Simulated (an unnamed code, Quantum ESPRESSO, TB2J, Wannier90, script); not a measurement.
# 1 ML V on Pt(001), 1 substrate layers: exchange couplings from Wannier functions, part 2 of 2

Aim: the exchange couplings of 1 ML V on Pt(001), 1 substrate layers from a Wannier model by TB2J, checked against a sum over the plane-wave states themselves.

Quantum ESPRESSO, Wannier90 and TB2J, beside the unnamed code; PBE, plane waves, collinear spins.

So far. Step 2 (Collinear state): The run ends ferromagnetic; some typed moments changed sign, turned or fell under 0.15 μB.

### Step 7. Couplings by TB2J, mesh 5×5×1

TB2J builds Green's functions from the two spin models and rotates the on-site exchange splitting of each magnetic atom.

Launch:

```bash
$ OMP_NUM_THREADS=1 wann2J.py --posfile POSCAR --efermi 1.3929 --kmesh 5 5 1 --elements Pt V --prefix_up w_up --prefix_down w_dn --emin -8.6 --nz 60 --rcut 8 --np 1 --output_path TB2J_results > tb2j.out
```

Numbers of over 12 decimals in the logs are rounded to 6 here.

What it wrote:

```text
TB2J version 0.9.22
Copyright (C) 2018-2026  TB2J group.
This software is distributed with the 2-Clause BSD License, without any warranty. For more details, see the LICENSE file delivered with this software.
Reading atomic structure from file ./POSCAR.
Reading Wannier90 hamiltonian: spin up.
Reading Wannier90 hamiltonian: spin down.
Starting to calculate exchange.
Using CPU for calculation.
starting to prepare eigenvalues and eigenvectors for 25 k-points...
Finished preparing eigenvalues and eigenvectors.
starting to prepare eigenvalues and eigenvectors for 25 k-points...
Finished preparing eigenvalues and eigenvectors.
A gap is found at -7.856634, set emin to it.
Green's function Calculation started.
All calculation finished. The results are in TB2J_results directory.
```

exchange.out, its first lines:

```text
==========================================================================================
Information:
Exchange parameters generated by TB2J 0.9.22
 Input from collinear Wannier90 data.
 Tight binding data from ./.
 Prefix of wannier function files:w_up and w_dn.
Warning: Please check if the noise level of Wannier function Hamiltonian to make sure it is much smaller than the exchange values.

Wannier90 WS interpolation: global ndegen Wigner-Seitz weights (scheme 1).

==========================================================================================
Cell (Angstrom):
2.77313100  0.00000000  0.00000000
0.00000000  2.77313100  0.00000000
0.00000000  0.00000000  15.89447400

==========================================================================================
Atoms:
(Note: charge and magmoms only count the wannier functions.)
Atom number        x             y             z       w_charge  w_magmom
Pt1             0.00000000    0.00000000    7.00000582   10.5060   -0.0418
V1              1.38656550    1.38656550    8.89446818    4.5889    1.7508
Total                                                    15.0950    1.7090

==========================================================================================
Orbitals used in decomposition:
The name of the orbitals for the decomposition:
Pt1 : ['orb_1', 'orb_2', 'orb_3', 'orb_4', 'orb_5', 'orb_6', 'orb_7', 'orb_8', 'orb_9']
V1 : ['orb_1', 'orb_2', 'orb_3', 'orb_4', 'orb_5', 'orb_6', 'orb_7', 'orb_8', 'orb_9']

==========================================================================================
Exchange:
    i      j          R        J_iso(meV)          vector          distance(A)
----------------------------------------------------------------------------------------
   Pt1   V1    ( -1,  -1,   0) -11.1823   (-1.387, -1.387,  1.894)  2.727
J_iso: -11.1823
Combined J tensor (meV) [J = Jiso*I + DMI_antisymmetric + Jani_symmetric]:
[[-11.182   0.      0.   ]
 [  0.    -11.182   0.   ]
 [  0.      0.    -11.182]]
----------------------------------------------------------------------------------------
   Pt1   V1    ( -1,   0,   0) -7.7293   (-1.387,  1.387,  1.894)  2.727
J_iso: -7.7293
Combined J tensor (meV) [J = Jiso*I + DMI_antisymmetric + Jani_symmetric]:
[[-7.729  0.     0.   ]
 [ 0.    -7.729  0.   ]
 [ 0.     0.    -7.729]]
----------------------------------------------------------------------------------------
   Pt1   V1    (  0,  -1,   0) -13.3487   ( 1.387, -1.387,  1.894)  2.727
J_iso: -13.3487
Combined J tensor (meV) [J = Jiso*I + DMI_antisymmetric + Jani_symmetric]:
[[-13.349   0.      0.   ]
 [  0.    -13.349   0.   ]
 [  0.      0.    -13.349]]
----------------------------------------------------------------------------------------
   Pt1   V1    (  0,   0,   0) -18.5978   ( 1.387,  1.387,  1.894)  2.727
J_iso: -18.5978
Combined J tensor (meV) [J = Jiso*I + DMI_antisymmetric + Jani_symmetric]:
[[-18.598   0.      0.   ]
 [  0.    -18.598   0.   ]
```

### Step 8. Couplings by TB2J, mesh 9×9×1

A finer mesh tests the convergence of the sums.

Launch:

```bash
$ OMP_NUM_THREADS=1 wann2J.py --posfile POSCAR --efermi 1.3929 --kmesh 9 9 1 --elements Pt V --prefix_up w_up --prefix_down w_dn --emin -8.6 --nz 60 --rcut 8 --np 1 --output_path TB2J_results > tb2j.out
```

What it wrote:

```text
TB2J version 0.9.22
Copyright (C) 2018-2026  TB2J group.
This software is distributed with the 2-Clause BSD License, without any warranty. For more details, see the LICENSE file delivered with this software.
Reading atomic structure from file ./POSCAR.
Reading Wannier90 hamiltonian: spin up.
Reading Wannier90 hamiltonian: spin down.
Starting to calculate exchange.
Using CPU for calculation.
starting to prepare eigenvalues and eigenvectors for 81 k-points...
Finished preparing eigenvalues and eigenvectors.
starting to prepare eigenvalues and eigenvectors for 81 k-points...
Finished preparing eigenvalues and eigenvectors.
A gap is found at -7.856634, set emin to it.
Green's function Calculation started.
All calculation finished. The results are in TB2J_results directory.
```

### Step 9. The force theorem without a model

The input, input.yaml:

```yaml
crystal:
  lattice:
    - [2.773131, 0.0, 0.0]
    - [0.0, 2.773131, 0.0]
    - [0.0, 0.0, 15.894474]
  atoms:
    - { symbol: Pt, position: [0.0, 0.0, 0.440405], spin: 0.6 }
    - { symbol: V, position: [0.5, 0.5, 0.559595], spin: 1.5 }
magnetization:
  spin_polarized: true
kpoints:
  mp_grid: { grid: [6, 6, 1] }
scf:
  occupations: { method: fermi_dirac, width: 0.1 }
  max_iter: 120
hamiltonian:
  xc: pbe
output:
  eigenstates:
    nscf_kmesh: { grid: [9, 9, 1] }
    top_band: c46
    exchange_couplings: { magnetic: [{ species: Pt }, { species: V }], moments: rigid }
```

Launch:

```bash
$ dft run input.yaml --threads 2 --pin off --max-ram 5120MiB --backend cpu --events-out ev --progress --plain --runs-dir out
```

What it wrote:

```text
Engine: dft, aarch64-unknown-linux-gnu
Pseudopotentials: kind: paw
Pseudopotential: Pt, paw, valence charge 18, recommended cutoff 420 eV (normal), Pt.paw
Pseudopotential: V, paw, valence charge 13, recommended cutoff 420 eV (normal), V.paw
Functional definition: PBE
  parameter kappa = 0.804
  parameter beta = 0.066725
  exchange = pbe_x(kappa = kappa, mu = beta*pi^2/3)
[...]
k-point 2 ↑: bands = [... 12 lower, -0.6332, -0.2375, 0.3168, 0.6916, 1.8423, 2.5445, 2.6156, 2.7931, ... 1 higher]
  k-point 9 ↓: bands = [... 12 lower, 1.1880, 1.5120, 1.5120, 2.1074, 2.7506, 4.0798, 5.7832, 5.7832, ... 1 higher]
Error: eigenstates: the calculation of exchange couplings failed: output.eigenstates.exchange_couplings.magnetic names atoms without a moment: [0], counted from 0. Name the atoms whose moments the couplings are to be between. The table of eigenstates is unaffected
[key lines of the parts left out:]
SCF converged after 16 iterations
Magnetization: 0.2720 μB (15.6360 up, 15.3640 down)
Free energy (F): -15433.978213 eV
Fermi energy:    1.290290 eV
```

It took 21 s on 2 threads; peak memory 0.44 GiB.

The run ended with an error.

The program's message: “Error: eigenstates: the calculation of exchange couplings failed: output.eigenstates.exchange_couplings.magnetic names atoms without a moment: [0], counted from 0. Name the atoms whose moments the cou …”

### Step 10. Results

```
check of the couplings : not completed
```

The reference run failed, so the TB2J couplings stand unchecked.

[Logs and program files are shortened in this print: banners, set-up blocks, solver, clock and traceback lines can be left out without a mark of their own.]

[Logs are printed without paths, hosts, clocks, repeated set-up lines and the standing remarks that a program may print on its own settings, such as how far it seeks lower states.]

[Hosts, paths, dates, database ids (printed as entryN), source tags and the programs' standing remarks are cut or masked in the printed files.]

[Where a cell is said to come from a database of computed structures, the database is the Materials Project.]

[Lattice constants of own cells that a recipe calls measured were typed without a cited source.]

[This study's Quantum ESPRESSO runs used version 7.5.]
